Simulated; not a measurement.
# Simulated STM of Ni(100)-p(2x2)-Sb, hollow site

What would an STM show on Ni(100)-p(2x2)-Sb, hollow site at several biases?

Program: an electronic-structure code. Level of theory: plane-wave DFT, PBE, built-in PAW, in the first sound run; inputs show where later runs differ. Results are calculated unless marked as measured.

### Step 1. Starting point

The cell holds 17 atoms: 16 Ni and 1 Sb. Cell: a = 4.978 Å, b = 4.978 Å, c = 24.304 Å, α = 90.0°, β = 90.0°, γ = 90.0°. Vacuum lies along c.

### Step 2. Relaxation

The structure is relaxed first, because levels and dipoles at a surface follow the positions of the outer atoms.

input.yaml reads:

```yaml
crystal:
  lattice:
    - [4.9780317396, 0.0, 0.0]
    - [0.0, 4.9780317396, 0.0]
    - [0.0, 0.0, 24.3038517732]
  atoms:
    - { symbol: Ni, position: [0.25, 0.25, 0.3497388019], spin: 0.7 }
    - { symbol: Ni, position: [0.25, 0.75, 0.3497388019], spin: 0.7 }
    - { symbol: Ni, position: [0.75, 0.25, 0.3497388019], spin: 0.7 }
    - { symbol: Ni, position: [0.75, 0.75, 0.3497388019], spin: 0.7 }
    - { symbol: Ni, position: [0.0, 0.0, 0.4221553067], spin: 0.7 }
    - { symbol: Ni, position: [0.0, 0.5, 0.4221553067], spin: 0.7 }
    - { symbol: Ni, position: [0.5, 0.0, 0.4221553067], spin: 0.7 }
    - { symbol: Ni, position: [0.5, 0.5, 0.4221553067], spin: 0.7 }
    - { symbol: Ni, position: [0.25, 0.25, 0.4945718116], spin: 0.7 }
    - { symbol: Ni, position: [0.25, 0.75, 0.4945718116], spin: 0.7 }
    - { symbol: Ni, position: [0.75, 0.25, 0.4945718116], spin: 0.7 }
    - { symbol: Ni, position: [0.75, 0.75, 0.4945718116], spin: 0.7 }
    - { symbol: Ni, position: [0.0, 0.0, 0.5669883164], spin: 0.7 }
    - { symbol: Ni, position: [0.0, 0.5, 0.5669883164], spin: 0.7 }
    - { symbol: Ni, position: [0.5, 0.0, 0.5669883164], spin: 0.7 }
    - { symbol: Ni, position: [0.5, 0.5, 0.5669883164], spin: 0.7 }
    - { symbol: Sb, position: [0.25, 0.25, 0.6502611981] }
magnetization:
  spin_polarized: true
kpoints:
  mp_grid: { grid: [6, 6, 1] }
hamiltonian:
  xc: pbe
scf:
  occupations: { method: fermi_dirac, width: 0.1 }
  convergence: { dr2_threshold: 1.0e-08 }
efield:
  axis: 3
  dipole_correction: true
  ramp_position: 0.97
  ramp_width: 0.06
relax:
  f_tol: 0.015
  max_steps: 90
  constraints: [{ sites: [0, 1, 2, 3, 4, 5, 6, 7] }]
output:
  write_potential: true
  write_density: true
  volumetric_format: npy
```

Command:

```bash
> dft run input.yaml --threads 4 --pin off --max-ram 12288MiB --backend cpu --events-out ev --progress --plain --runs-dir out
```

Numbers of over 12 decimals in the logs are rounded to 6 here.

The log of the run:

```text
Engine: dft, aarch64-unknown-linux-gnu
Pseudopotentials: kind: paw
Pseudopotential: Ni, paw, valence charge 18, recommended cutoff 420 eV (normal), Ni.paw
Pseudopotential: Sb, paw, valence charge 15, recommended cutoff 420 eV (normal), Sb.paw
Functional definition: PBE
  parameter kappa = 0.804
  parameter beta = 0.066725
  exchange = pbe_x(kappa = kappa, mu = beta*pi^2/3)
  correlation = pbe_c(beta = beta)
Crystal: 17 atoms, lattice volume = 602.269 Å³
Basis set: ecut = 420 eV, 11845 PW (Γ), exchange–correlation on 72×72×360 points (8 copies of the dense FFT grid, shifted against one another)
Bands: 189, of which v1, the nominal top of the filled ones, is band 152 counted from 1 (151 counted from 0)
Symmetry: 8 space group operations
k-points: 10 of 36
Non-local potential: Ni, projectors of the file, l = 0: 3, l = 1: 2, l = 2: 3, l = 3: 1
Non-local potential: Sb, projectors of the file, l = 0: 2, l = 1: 2, l = 2: 2, l = 3: 2
PAW form: soft (Blöchl's): semilocal exchange-correlation on the pseudo side does not see the compensation charge
PAW one-centre angular grid: Ni, 590 points (default); XC on 64 Gauss nodes
PAW one-centre angular grid: Sb, 590 points (default); XC on 64 Gauss nodes
Initial density: superposition of atomic densities (neutral atoms: chi_scale 0, normalization atom)
Starting moments: Σ|m| = 11.2 μB on 16 of 17 sites
Initial wavefunctions: pseudopotential atomic-orbital guess
Functional: x = pbe(κ = 0.804, μ = 0.219515), c = pbe(β = 0.066725)
SCF iter   1: F=—  HF=-99898.925265 eV  |F-HF|=—  |Δ(HF+E_count)|=         —  Δρ=2.03e-2 (↑1.39e-2 ↓2.03e-2)  dr2=2.93e1  dr2_m=7.04e-1  M=11.331 μB ∫|m|=12.055 μB  β_m=1.00  ethr=3.10e-3  p=0.000 e·Å  D=3.46e-6 V/Å  ΔV_dip=-0.00 eV  dr2_dipole=2.72e0  V_vac-E_F(+/−)=7.01/7.01 eV  ⟨swp⟩=10.6  Hψ=19595  notcnv=0  defer=185
Mixer restart at iter 1: flushing history
efield: sawtooth ramp at fractional position 0.9700 (set: `efield.ramp_position`, or a place that a band, a saddle search or an elastic batch's reference lends), width 0.0600; the density the first Hamiltonian is built on has a dipole p = 0.000 e·Å; the dipole correction subtracts the counter field D = 3.46e-6 V/Å, which shifts the + side's vacuum level by -0.00 eV against the − side's; the planar-averaged density in the ramp window peaks in size at 2.4e-5 e/Å³
preconditioner: auto → LDOS  [metal: Δε(μ)=0.006 eV  Ē_g=8.406 eV  σ=0.100 eV  W_gap=0.02  n_scr=138 (ndim 8)  ℏωp=20.0 eV  f_vac=0.601  D(μ)=31.79/eV (n_scr^D=306)]
spin=Collinear: LDOS preconditioning applied to the charge; magnetization (m = ρ↑ − ρ↓) channel mixes plain (no charge-response kernel on spin).
SCF iter   2: F=—  HF=-99901.533949 eV  |F-HF|=—  |Δ(HF+E_count)|=    2.61e0  Δρ=1.43e-2 (↑1.43e-2 ↓1.20e-2)  dr2=7.04e0  dr2_m=2.18e-2  M=11.051 μB ∫|m|=12.302 μB  β_m=0.33  ethr=3.10e-3  p=0.032 e·Å  D=9.74e-3 V/Å  ΔV_dip=-0.24 eV  dr2_dipole=7.51e-1  V_vac-E_F(+/−)=5.94/6.18 eV  ⟨swp⟩=2.5  Hψ=6265  notcnv=0  defer=339
density mixer auto → msr1: a metal under ldos (density of states about μ 3.42 of a free-electron gas's, 138 screened modes)
SCF iter   3: F=—  HF=-99908.545951 eV  |F-HF|=—  |Δ(HF+E_count)|=    7.01e0  Δρ=5.20e-3 (↑3.59e-3 ↓5.20e-3)  dr2=9.23e-1  dr2_m=1.52e-2  M=11.043 μB ∫|m|=12.398 μB  β_m=0.39  ethr=2.32e-3  p=0.062 e·Å  D=1.86e-2 V/Å  ΔV_dip=-0.45 eV  dr2_dipole=1.16e-1  V_vac-E_F(+/−)=5.21/5.67 eV  ⟨swp⟩=2.2  Hψ=5898  notcnv=0  defer=355
SCF iter   4: F=—  HF=-99912.954268 eV  |F-HF|=—  |Δ(HF+E_count)|=    4.41e0  Δρ=5.98e-3 (↑3.12e-3 ↓5.98e-3)  dr2=3.14e-1  dr2_m=2.52e-2  M=10.890 μB ∫|m|=12.369 μB  β_m=0.70  ethr=3.05e-4  p=0.086 e·Å  D=2.57e-2 V/Å  ΔV_dip=-0.63 eV  dr2_dipole=4.23e-3  V_vac-E_F(+/−)=4.67/5.29 eV  ⟨swp⟩=2.4  Hψ=5955  notcnv=0  defer=363
SCF iter   5: F=—  HF=-99914.964543 eV  |F-HF|=—  |Δ(HF+E_count)|=    2.01e0  Δρ=3.97e-3 (↑2.75e-3 ↓3.97e-3)  dr2=1.21e-1  dr2_m=1.87e-2  M=10.501 μB ∫|m|=12.017 μB  β_m=0.68  ethr=1.04e-4  p=0.061 e·Å  D=1.84e-2 V/Å  ΔV_dip=-0.45 eV  dr2_dipole=3.52e-5  V_vac-E_F(+/−)=4.55/5.00 eV  ⟨swp⟩=2.5  Hψ=7224  notcnv=0  defer=372
SCF iter   6: F=—  HF=-99915.023214 eV  |F-HF|=—  |Δ(HF+E_count)|=         —  Δρ=5.97e-3 (↑3.19e-3 ↓5.97e-3)  dr2=8.38e-2  dr2_m=1.07e-1  M=9.887 μB ∫|m|=11.372 μB  β_m=0.68  ethr=3.99e-5  p=0.063 e·Å  D=1.90e-2 V/Å  ΔV_dip=-0.46 eV  dr2_dipole=1.42e-4  V_vac-E_F(+/−)=4.54/5.00 eV  ⟨swp⟩=2.4  Hψ=6660  notcnv=0  defer=381
SCF iter   7: F=—  HF=-99915.005052 eV  |F-HF|=—  |Δ(HF+E_count)|=   1.82e-2  Δρ=2.16e-3 (↑1.78e-3 ↓2.16e-3)  dr2=1.38e-2  dr2_m=1.79e-2  M=9.767 μB ∫|m|=11.228 μB  β_m=0.84  ethr=2.77e-5  p=0.056 e·Å  D=1.68e-2 V/Å  ΔV_dip=-0.41 eV  dr2_dipole=1.55e-3  V_vac-E_F(+/−)=4.49/4.90 eV  ⟨swp⟩=2.0  Hψ=5696  notcnv=0  defer=381
SCF iter   8: F=—  HF=-99915.015447 eV  |F-HF|=—  |Δ(HF+E_count)|=   1.04e-2  Δρ=1.13e-3 (↑1.13e-3 ↓9.75e-4)  dr2=1.93e-2  dr2_m=1.53e-3  M=9.807 μB ∫|m|=11.232 μB  β_m=0.64  ethr=4.56e-6  p=0.059 e·Å  D=1.78e-2 V/Å  ΔV_dip=-0.43 eV  dr2_dipole=1.33e-3  V_vac-E_F(+/−)=4.48/4.91 eV  ⟨swp⟩=3.0  Hψ=7517  notcnv=0  defer=383
SCF iter   9: F=—  HF=-99915.009955 eV  |F-HF|=—  |Δ(HF+E_count)|=   5.49e-3  Δρ=5.81e-4 (↑1.69e-4 ↓5.81e-4)  dr2=8.31e-4  dr2_m=7.24e-4  M=9.798 μB ∫|m|=11.221 μB  β_m=0.80  ethr=4.56e-6  p=0.058 e·Å  D=1.76e-2 V/Å  ΔV_dip=-0.43 eV  dr2_dipole=3.24e-5  V_vac-E_F(+/−)=4.48/4.91 eV  ⟨swp⟩=2.2  Hψ=5952  notcnv=0  defer=382
SCF iter  10: F=—  HF=-99915.009992 eV  |F-HF|=—  |Δ(HF+E_count)|=   3.78e-5  Δρ=2.18e-4 (↑2.18e-4 ↓1.87e-4)  dr2=4.18e-4  dr2_m=8.66e-5  M=9.784 μB ∫|m|=11.206 μB  β_m=0.87  ethr=2.74e-7  p=0.058 e·Å  D=1.74e-2 V/Å  ΔV_dip=-0.42 eV  dr2_dipole=1.03e-5  V_vac-E_F(+/−)=4.48/4.90 eV  ⟨swp⟩=2.6  Hψ=7150  notcnv=0  defer=383
SCF iter  11: F=—  HF=-99915.010019 eV  |F-HF|=—  |Δ(HF+E_count)|=   2.63e-5  Δρ=1.80e-4 (↑9.02e-5 ↓1.80e-4)  dr2=3.88e-4  dr2_m=1.62e-5  M=9.779 μB ∫|m|=11.201 μB  β_m=0.70  ethr=1.38e-7  p=0.057 e·Å  D=1.72e-2 V/Å  ΔV_dip=-0.42 eV  dr2_dipole=1.46e-5  V_vac-E_F(+/−)=4.48/4.90 eV  ⟨swp⟩=2.2  Hψ=6375  notcnv=0  defer=383
SCF iter  12: F=—  HF=-99915.009920 eV  |F-HF|=—  |Δ(HF+E_count)|=   9.85e-5  Δρ=6.94e-5 (↑3.11e-5 ↓6.94e-5)  dr2=3.16e-5  dr2_m=4.63e-6  M=9.780 μB ∫|m|=11.201 μB  β_m=0.60  ethr=1.28e-7  p=0.058 e·Å  D=1.73e-2 V/Å  ΔV_dip=-0.42 eV  dr2_dipole=5.34e-7  V_vac-E_F(+/−)=4.48/4.90 eV  ⟨swp⟩=2.0  Hψ=5449  notcnv=0  defer=382
[...]
SCF iter   6: F=—  HF=-99915.271805 eV  |F-HF|=—  |Δ(HF+E_count)|=   3.53e-7  Δρ=3.16e-6 (↑2.33e-6 ↓3.16e-6)  dr2=4.08e-8  dr2_m=3.31e-8  M=9.375 μB ∫|m|=10.743 μB  β_m=0.69  ethr=4.84e-11  p=0.046 e·Å  D=1.37e-2 V/Å  ΔV_dip=-0.33 eV  dr2_dipole=9.08e-10  V_vac-E_F(+/−)=4.56/4.89 eV  ⟨swp⟩=2.3  Hψ=6304  notcnv=0  defer=387
SCF iter   7: F=—  HF=-99915.271805 eV  |F-HF|=—  |Δ(HF+E_count)|=   2.02e-7  Δρ=2.03e-6 (↑2.03e-6 ↓1.66e-6)  dr2=7.22e-8  dr2_m=5.63e-9  M=9.375 μB ∫|m|=10.743 μB  β_m=0.60  ethr=1.35e-11  p=0.046 e·Å  D=1.37e-2 V/Å  ΔV_dip=-0.33 eV  dr2_dipole=1.30e-8  V_vac-E_F(+/−)=4.56/4.89 eV  ⟨swp⟩=2.2  Hψ=6801  notcnv=0  defer=387
SCF iter   8: F=—  HF=-99915.271805 eV  |F-HF|=—  |Δ(HF+E_count)|=  4.37e-11  Δρ=1.12e-6 (↑8.66e-7 ↓1.12e-6)  dr2=5.63e-9  dr2_m=3.78e-9  M=9.375 μB ∫|m|=10.742 μB  β_m=0.69  ethr=1.35e-11  p=0.046 e·Å  D=1.37e-2 V/Å  ΔV_dip=-0.33 eV  dr2_dipole=2.77e-10  V_vac-E_F(+/−)=4.56/4.89 eV  ⟨swp⟩=2.1  Hψ=6179  notcnv=0  defer=387
SCF iter   9: F=—  HF=-99915.271805 eV  |F-HF|=—  |Δ(HF+E_count)|=   1.04e-8  Δρ=1.49e-6 (↑5.08e-7 ↓1.49e-6)  dr2=2.14e-8  dr2_m=1.86e-9  M=9.375 μB ∫|m|=10.742 μB  β_m=0.61  ethr=1.86e-12  p=0.046 e·Å  D=1.37e-2 V/Å  ΔV_dip=-0.33 eV  dr2_dipole=1.05e-13  V_vac-E_F(+/−)=4.56/4.89 eV  ⟨swp⟩=2.9  Hψ=7833  notcnv=0  defer=387
SCF iter  10: F=—  HF=-99915.271805 eV  |F-HF|=—  |Δ(HF+E_count)|=   1.25e-9  Δρ=1.09e-6 (↑3.19e-7 ↓1.09e-6)  dr2=1.83e-8  dr2_m=1.05e-9  M=9.375 μB ∫|m|=10.742 μB  β_m=0.57  ethr=1.86e-12  p=0.046 e·Å  D=1.37e-2 V/Å  ΔV_dip=-0.33 eV  dr2_dipole=2.02e-9  V_vac-E_F(+/−)=4.56/4.89 eV  ⟨swp⟩=2.0  Hψ=5697  notcnv=0  defer=387
SCF iter  11: F=-99915.271805 eV  HF=-99915.271805 eV  |F-HF|=1.95e-9  |Δ(HF+E_count)|=  4.37e-10  Δρ=3.47e-7 (↑1.15e-7 ↓3.47e-7)  dr2=1.90e-9  dr2_m=1.31e-10  M=9.375 μB ∫|m|=10.742 μB  ethr=1.86e-12  p=0.046 e·Å  D=1.37e-2 V/Å  ΔV_dip=-0.33 eV  dr2_dipole=2.20e-10  V_vac-E_F(+/−)=4.56/4.89 eV  ⟨swp⟩=6.2  Hψ=20620  notcnv=0
SCF 5 converged in 11 iterations: F = -99915.271805 eV  dr2 = 1.90e-9
relax step   5: F+E_penalty+E_count = -99915.27180533 eV  Δ(F+E_penalty+E_count) = -6.959e-5 eV  max|allowed force component| = 3.783e-3 eV/Å  Δτ_max = 0.0031 Å  (11 SCF iters, accepted)
NSCF: frozen V_eff on 10 k-points
the band table was solved once a step of the walk had ended and its energy, with any forces and stress, was formed, with the checks that follow a solve (17267 applications of the Hamiltonian). They found nothing against the state; the energy, forces and stress were not computed again (output.eigenvalues in the input reference)
WARN: The output density's exchange-correlation potential varies sharply where the density is thin. Do not read a vacuum level from v_tot or v_xc, or from such a field of the output density. On a cell that repeats whose density bears no net charge and no dipole along the vacuum's axis use v_es (v_loc + v_h of the components); under efield.dipole_correction with no amplitude use v_es + v_field, which holds any externa [...]
SCF converged after 11 iterations
Magnetization: 9.3747 μB (156.1873 up, 146.8127 down)
Absolute magnetization: 10.7525 μB (∫|ρ↑−ρ↓|, with the PAW one-centre terms)
Spin contamination: 0.1683 ħ² per cell (⟨S²⟩ above its minimum at these occupations)
Per-site moments (μB) at R_I (Å): [(0.783289, 1.026719), (0.753832, 1.026719), (0.753832, 1.026719), (0.767104, 1.026719), (0.690405, 1.023038), (0.690405, 1.023038), (0.690405, 1.023038), (0.690405, 1.023038), (0.722904, 1.026733), (0.626894, 1.016613), (0.626894, 1.016613), (0.546276, 1.017143), (0.407060, 1.007695), (0.407060, 1.007695), (0.407060, 1.007695), (0.407060, 1.007695), (-0.017562, 1.040268)]
Free energy (F): -99915.271805 eV
Harris-Foulkes:  -99915.271805 eV  (|F-HF|=1.95e-9)
Internal energy: -99914.337745 eV  (E = F + TS)
E sigma→0 (E₀):  -99914.804775 eV
Entropy (-TS):   -0.934060 eV (-54.945 meV/atom)
Fermi energy:    2.616390 eV
Dipole field:    D = 0.013712 V/Å  (p = 0.045637 e·Å, saw-weighted, corrected)
Work function:   Φ+ = 4.5599 eV   Φ− = 4.8931 eV
Levels:          The Fermi level and band energies are counted from a zero that moves with the ramp; work functions are not
--- Per-component energies (eV) ---
  E_band       = -9241.637232
  E_kinetic    = 4714.247016
  E_local      = -710856.066021  (includes V_loc(G=0)·N_el)
  E_nonlocal   = 10559.098114
  E_hartree    = 348553.120195
  E_xc         = -1482.780863
  E_vxc        = -1828.618489  (∫ρ·V_xc dr)
  E_paw        = -30673.675374  (= ΣΔE_a)
  E_vpaw       = -8939.856127  (= ΣTr[D̂ρ^β])
  E_aug_tail   = 0.008238  (compensation charges beyond the density's cutoff)
  E_efield     = 0.000313  (sawtooth field / dipole correction)
  E_vefield    = 3.302467  (∫n·V_field dr)
  E_ewald      = 279271.710638
  E_smearing   = -0.934060  (= −TS)
  E_closure    = 0.000000  (closes the sum)
  Σ components = -99915.271805   (vs F -99915.271805, Δ=0.00e0)
--- Forces (eV/Å), atoms counted from 1 ---
  atom   1  Ni     0.00000000     0.00000000     0.33371041
  atom   2  Ni     0.00000000     0.00000000     0.32975353
  atom   3  Ni     0.00000000     0.00000000     0.32975353
  atom   4  Ni     0.00000000     0.00000000     0.31237083
  atom   5  Ni     0.02789961     0.02789961    -0.32736245
  atom   6  Ni     0.02789961    -0.02789961    -0.32736245
  atom   7  Ni    -0.02789961     0.02789961    -0.32736245
  atom   8  Ni    -0.02789961    -0.02789961    -0.32736245
  atom   9  Ni     0.00000000     0.00000000    -0.00378262
  atom  10  Ni    -0.00000000     0.00000000    -0.00047187
  atom  11  Ni     0.00000000     0.00000000    -0.00047187
  atom  12  Ni     0.00000000     0.00000000     0.00137246
  atom  13  Ni    -0.00200311    -0.00200311     0.00126271
  atom  14  Ni    -0.00200311     0.00200311     0.00126271
  atom  15  Ni     0.00200311    -0.00200311     0.00126271
  atom  16  Ni     0.00200311     0.00200311     0.00126271
  atom  17  Sb    -0.00000000     0.00000000     0.00214355
  max |Σ_I F_I| component: 2.10e-5 eV/Å
--- Band table (eV; the first three rows and the last of 20) ---
  k-point 0 ↑: bands = [... 148 lower, 2.1667, 2.1805, 2.2051, 2.3780, 2.4227, 2.5540, 2.7235, 2.7235, ... 33 higher]
  k-point 1 ↑: bands = [... 148 lower, 2.0619, 2.0799, 2.0868, 2.1582, 2.2708, 2.3484, 2.3991, 2.6347, ... 33 higher]
  k-point 2 ↑: bands = [... 148 lower, 2.0153, 2.0329, 2.0329, 2.0815, 2.1093, 2.1499, 2.1760, 2.3677, ... 33 higher]
  k-point 9 ↓: bands = [... 148 lower, 2.3527, 2.4025, 2.6902, 2.6902, 2.8205, 2.8665, 2.8918, 2.8918, ... 33 higher]
--- Relaxed structure (5 steps of the walk, 5 accepted, 0 SCFs on fresh bases) ---
  F+E_penalty+E_count = -99915.27180533 eV   max|allowed force component| = 3.783e-3 eV/Å
  atoms:
    - { symbol: Ni, position: [0.250000, 0.250000, 0.349739] }
    - { symbol: Ni, position: [0.250000, 0.75, 0.349739] }
    - { symbol: Ni, position: [0.75, 0.250000, 0.349739] }
    - { symbol: Ni, position: [0.75, 0.75, 0.349739] }
    - { symbol: Ni, position: [0.0, 0.0, 0.422155] }
    - { symbol: Ni, position: [0.0, 0.500000, 0.422155] }
    - { symbol: Ni, position: [0.500000, 0.0, 0.422155] }
    - { symbol: Ni, position: [0.500000, 0.500000, 0.422155] }
    - { symbol: Ni, position: [0.250000, 0.250000, 0.494951] }
    - { symbol: Ni, position: [0.250000, 0.75, 0.495482] }
    - { symbol: Ni, position: [0.75, 0.250000, 0.495482] }
    - { symbol: Ni, position: [0.75, 0.75, 0.494052] }
    - { symbol: Ni, position: [-0.00463233, -0.00463233, 0.566453] }
    - { symbol: Ni, position: [-0.00463233, 0.504632, 0.566453] }
    - { symbol: Ni, position: [0.504632, -0.00463233, 0.566453] }
    - { symbol: Ni, position: [0.504632, 0.504632, 0.566453] }
    - { symbol: Sb, position: [0.250000, 0.250000, 0.639437] }
```

The job ended after 10 min (4 threads of Arm Neoverse V1, shared host; peak memory 3.1 GiB).

The steps of the relaxation:

```
step  energy less that of the first step (eV)  largest force component (eV/Å)
   1                                   0.0000                          1.9093
   2                                  -0.2372                          0.2071
   3                                  -0.2542                          0.1203
   4                                  -0.2618                          0.0294
   5                                  -0.2619                          0.0038
```

The run keeps the 8 symmetry operations that it works with, so distortions that break them were not tested.

The atoms that moved most (Å):

```
atom      dx      dy      dz  length
Sb17   0.000   0.000  -0.263   0.263
Ni13  -0.023  -0.023  -0.013   0.035
Ni15   0.023  -0.023  -0.013   0.035
Ni14  -0.023   0.023  -0.013   0.035
Ni16   0.023   0.023  -0.013   0.035
Ni10   0.000   0.000   0.022   0.022
Ni11   0.000   0.000   0.022   0.022
Ni12   0.000   0.000  -0.013   0.013
```

Numbers from this step:

* energy at zero smearing: -99914.8048 eV
* total moment: 9.375 μB
* work function, upper face: 4.560 eV
* work function, lower face: 4.893 eV
* dipole along the normal: 0.04564 e·Å
* step between the vacuum levels: -0.3332 eV

Site moment by atom:

```
atom  site moment (μB)
 Ni1             0.783
 Ni2             0.754
 Ni3             0.754
 Ni4             0.767
 Ni5             0.690
 Ni6             0.690
 Ni7             0.690
 Ni8             0.690
 Ni9             0.723
Ni10             0.627
Ni11             0.627
Ni12             0.546
Ni13             0.407
Ni14             0.407
Ni15             0.407
Ni16             0.407
Sb17            -0.018
```

The relaxation took 5 steps and lowered the energy by 0.26 eV; the largest force on the free atoms ends at 0.0038 eV/Å.

The work function of the upper face is 4.56 eV.

(Part 1 of 3 ends here.)

[Logs are printed without paths, hosts, clocks, repeated set-up lines and the standing remarks that a program may print on its own settings, such as how far it seeks lower states.]

[Hosts, paths, dates, database ids (printed as entryN), source tags and the programs' standing remarks are cut or masked in the printed files.]
